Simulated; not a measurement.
## Random diamond-structure alloy of Si and Ge: a local change and its effect

Aim: the local effect of Si on a Ge site, with both cells relaxed alike.

Method: Kohn-Sham DFT, revPBE, PAW set soft_1, plane waves.

**1. Starting point**

The cell holds 64 atoms: 54 Ge and 10 Si. Its edges and angles: a = 11.245 Å, b = 11.245 Å, c = 11.245 Å, α = 90.0°, β = 90.0°, γ = 90.0°. Diamond-structure Si, 2 x 2 x 2 conventional cells, 54 of 64 Si sites given to Ge at random (x = 0.844), lattice by Vegard's rule (a = 5.622 A); then minimised and run for 3 ps at 100 K (NVT) with a classical potential, last frame taken.

**2. The script**

The structure comes from a classical simulation and is read from a file. The cell is 11.2 Å or more across in its periodic directions, and the Γ point alone is taken as a first sampling. A smearing of 0.05 eV is typed, for levels that come near the Fermi level; it changes nothing where a wide gap is open. The PAW files are read from a folder beside the script (unnamed code's set soft_1), and the density starts from superposed atoms. These files were made with PBE and serve the other functionals as an approximation. No cutoff is typed, so the potentials' recommended one is used (420 eV). Relaxations have a force tolerance of 0.05 eV/Å and at most 120 steps, at fixed cell. The atoms of both cells are relaxed, so that the comparison isn't against displaced atoms; any strain of the cell stays.

File cell.xyz:

```xyz
64
Lattice="11.2450 0.0000 0.0000 0.0000 11.2450 0.0000 0.0000 0.0000 11.2450" Properties=species:S:1:pos:R:3 pbc="T T T"
Ge    0.0217    0.0485    0.0021
Ge    1.4543    1.4821    1.4054
Ge    0.0368    2.8552    2.7953
Si    1.4726    4.2426    4.2050
Ge    2.7885    0.0197    2.8147
Ge    4.2371    1.4137    4.2027
Ge    2.7964    2.8702   11.1888
Ge    4.1826    4.2619    1.3674
Si   11.1934   11.1583    5.6397
Ge    1.3627    1.3826    6.9549
Ge   11.2351    2.8495    8.4550
Si    1.4193    4.2881    9.7634
Ge    2.8119    0.0220    8.4240
Ge    4.2508    1.3937    9.8150
Ge    2.7658    2.8410    5.5946
Ge    4.1792    4.2093    7.0856
Ge    0.0520    5.5762    0.0277
Si    1.3960    7.1031    1.3929
Ge    0.0039    8.4052    2.8080
Ge    1.3542    9.8601    4.2655
Ge    2.7987    5.6516    2.8139
Si    4.2306    6.9756    4.2855
Ge    2.7575    8.4552    0.0753
Ge    4.1799    9.8366    1.4298
Ge    0.0300    5.6243    5.5736
Si    1.3898    6.9875    7.0363
Ge    0.0043    8.4272    8.3786
Ge    1.4175    9.8801    9.8535
Ge    2.7370    5.6720    8.4212
Ge    4.1758    7.0430    9.8740
Ge    2.8014    8.4028    5.5941
Ge    4.2042    9.8181    7.0438
Ge    5.6278   11.2063    0.0190
Ge    7.0461    1.4323    1.3935
Ge    5.6361    2.8346    2.7605
Ge    7.0292    4.1920    4.2352
Ge    8.4412    0.0210    2.7659
Ge    9.8677    1.4270    4.2222
Ge    8.4358    2.8629    0.0028
Si    9.8550    4.2237    1.3975
Ge    5.6162   11.2302    5.5994
Ge    6.9996    1.3799    7.0424
Ge    5.6667    2.8620    8.4490
Si    6.9685    4.2531    9.8751
Ge    8.4258   11.2273    8.4339
Ge    9.8311    1.4613    9.8784
Ge    8.4297    2.7486    5.6463
Ge    9.8561    4.2188    6.9952
Si    5.5999    5.6314   11.2134
Ge    7.0448    6.9875    1.3979
Ge    5.6658    8.3625    2.8450
Ge    7.0433    9.8416    4.2233
Ge    8.4343    5.6185    2.8186
Ge    9.8511    7.0360    4.2387
Ge    8.4687    8.4447    0.0178
Ge    9.8454    9.8225    1.3886
Ge    5.5834    5.5607    5.6315
Ge    7.0272    6.9324    7.0179
Ge    5.6256    8.3540    8.4215
Ge    7.0398    9.7951    9.8404
Ge    8.4438    5.5729    8.4639
Ge    9.8857    7.0115    9.8142
Ge    8.4546    8.4136    5.6678
Si    9.8192    9.8505    7.0587
```

File substitute.py:

```python
import time
import warnings
from pathlib import Path
import numpy as np
from ase.geometry import find_mic
from ase.io import read
import dft as az

warnings.simplefilter("ignore", az.DeckWarning)
atoms = read("cell.xyz")
print(atoms.get_chemical_formula(), "-", len(atoms), "atoms; cell", atoms.cell.cellpar().round(3))

def setup(atoms):
    return (
        az.Crystal.from_ase(atoms)
        .calculation()
        .functional("revpbe")
        .pseudopotentials("paw", paw={"folder": "./paw"}, xc_functional="pbe")
        .kpoints(1, 1, 1)
        .occupations("gaussian", width=0.05)
    )

def relaxed(atoms):
    steps = []
    calc = setup(atoms).relax(force_tolerance=0.05, max_steps=120).forces()
    keep = lambda event: steps.append(event["data"]) if event["event"] == "relax_step" and event["data"].get("accepted", True) else None
    try:
        az.Session.from_yaml(calc.to_yaml()).plan(threads=4).execute(on_event=keep)
    except az.NonConvergedError as error:
        print("relaxation stopped at the step limit:", str(error).split(". ")[0])
    final = atoms.copy()
    final.set_cell(steps[-1].get("cell_ang", atoms.cell))
    final.positions = steps[-1]["positions_ang"]
    print(f"{len(steps)} steps, energy change {steps[-1]['lagrangian_ev'] - steps[0]['lagrangian_ev']:+.3f} eV, largest force component {steps[-1]['allowed_force_max_ev_ang']:.3f} eV/A", flush=True)
    return final

def gap_of(report):
    e = np.concatenate(report["eigenvalues_ev"]); f = np.concatenate(report["occupations"])
    f = f / f.max()  # a half-filled level counts on both sides, so the gap is then zero
    return e[f > 0.3].max(), e[f < 0.7].min()

site = 57
where = atoms.positions[site].copy()
changed = atoms.copy()
changed[site].symbol = "Si"
valence = {'Si': 4, 'Ge': 14}
results = {}
for name, cell in (("as built", atoms), ("Si on site 57", changed)):
    start = time.time()
    final = relaxed(cell)
    final.set_constraint()
    out = setup(final).forces().band_table().populations(orbitals="intrinsic").run(threads=4)
    r = out.report
    rows = np.genfromtxt(Path(out.write_results(name.replace(" ", "_"))) / "populations.tsv", dtype=str, comments="#")
    q = np.array([valence[x] for x in final.symbols]) - np.bincount(rows[:, 0].astype(int), weights=rows[:, 4:].astype(float).sum(1))
    homo, lumo = gap_of(r)
    results[name] = r["free_energy_ev"]
    print(f"\n{name}: F = {r['free_energy_ev']:.4f} eV, gap {max(lumo - homo, 0):.3f} eV, moment {r['magnetization_mub']:.2f} muB, largest force {np.linalg.norm(r['forces_ev_ang'], axis=1).max():.3f} eV/A, {time.time() - start:.0f} s")
    centre = final.positions[site] if len(final) == len(atoms) else where
    where = centre
    d = np.linalg.norm(find_mic(final.positions - centre, final.cell)[0], axis=1)
    moved = np.linalg.norm(find_mic(final.positions - cell.positions, final.cell)[0], axis=1)
    print("  nearest the site: atom, distance (A), charge (e), move in the relaxation (A)")
    for a in np.argsort(d)[:9]:
        print(f"  {final.symbols[a]:2s}{a:4d} {d[a]:7.3f} {q[a]:+7.3f} {moved[a]:7.3f}")
    levels = np.sort(np.concatenate(r["eigenvalues_ev"])) - r["fermi_energy_ev"]
    middle = np.searchsorted(levels, 0)
    print("  levels about E_F (eV):", levels[max(middle - 6, 0) : middle + 6].round(2).tolist())
first, second = results.values()
print(f"\nF(changed) - F(as built) = {second - first:.3f} eV (no chemical potentials taken off)")
```

Launch:

```
$ python substitute.py
```

The log of the run:

```text
Ge54Si10 - 64 atoms; cell [11.245 11.245 11.245 90.    90.    90.   ]
4 steps, energy change -0.571 eV, largest force component 0.012 eV/A

as built: F = -238519.8651 eV, gap 0.339 eV, moment 0.00 muB, largest force 0.014 eV/A, 86 s
  nearest the site: atom, distance (A), charge (e), move in the relaxation (A)
  Ge  57   0.000  +0.002   0.100
  Ge  58   2.439  +0.003   0.073
  Ge  60   2.449  -0.030   0.051
  Ge  56   2.454  -0.027   0.095
  Ge  62   2.455  -0.031   0.054
  Ge  51   3.961  +0.005   0.022
  Ge  31   3.965  -0.005   0.020
  Ge  59   3.965  -0.000   0.046
  Ge  47   3.978  -0.000   0.049
  levels about E_F (eV): [-1.5, -1.49, -1.47, -0.18, -0.18, -0.17, 0.17, 0.21, 0.25, 0.34, 0.44, 0.52]
4 steps, energy change -0.601 eV, largest force component 0.012 eV/A

Si on site 57: F = -234858.9248 eV, gap 0.341 eV, moment 0.00 muB, largest force 0.017 eV/A, 88 s
  nearest the site: atom, distance (A), charge (e), move in the relaxation (A)
  Si  57   0.000  +0.116   0.100
  Ge  58   2.393  -0.028   0.045
  Ge  60   2.404  -0.060   0.090
  Ge  56   2.409  -0.056   0.121
  Ge  62   2.410  -0.061   0.020
  Ge  51   3.950  +0.005   0.029
  Ge  31   3.953  -0.005   0.027
  Ge  59   3.953  +0.000   0.042
  Ge  47   3.966  -0.000   0.051
  levels about E_F (eV): [-1.49, -1.47, -1.46, -0.18, -0.18, -0.17, 0.17, 0.22, 0.27, 0.35, 0.47, 0.52]

F(changed) - F(as built) = 3660.940 eV (no chemical potentials taken off)
```

The job ended after 2.9 min (4 threads of Arm Neoverse V1, shared host; peak memory 2.2 GiB; 11 min of CPU time).

**3. Summary of results**

- distance to the 4 nearest Ge: 2.449 → 2.404 Å on average
- energy difference, no chemical potentials: 3660.9 eV
- charge on the site (intrinsic atomic orbitals): +0.00 e (Ge) → +0.12 e (Si)
- gap on the mesh: 0.339 → 0.341 eV

**Reading.** With Si in place of Ge the distance from the site to its first shell goes from 2.449 to 2.404 Å for the 4 Ge. The charges come from a minimal basis that differs from element to element, so they are compared loosely. The distance between filled and empty levels goes from 0.339 to 0.341 eV. The levels of the two cells aren't aligned or projected, so a change can't be laid to the new atom's own level or to a shifted band edge. Only the neutral cell was run, with its images one cell apart, and the energy difference becomes a formation energy only with chemical potentials. Unless the band edges fold onto the sampled k-points, the gap at this level is narrower than the printed one, by up to an eV in wide bands, and a small gap may close. Local and semilocal functionals put gaps too low. The k-sampling is coarse for a crystal this narrow and wasn't tested: gaps can be off by tenths of an eV or more and small forces by their own size; differences on the same mesh are the more reliable part, a hybrid's apart. Spin–orbit coupling is left out, and it can shift gaps where Ge states form a band edge.

[Logs are printed without paths, hosts, clocks, repeated set-up lines and the standing remarks that a program may print on its own settings, such as how far it seeks lower states.]

[Hosts, paths, dates, database ids (printed as entryN), source tags and the programs' standing remarks are cut or masked in the printed files.]

[Scripts of this kind were picked in part by their result: those with far moves, changed bonds, near-zero gaps or large misses at database cells are mostly left out.]
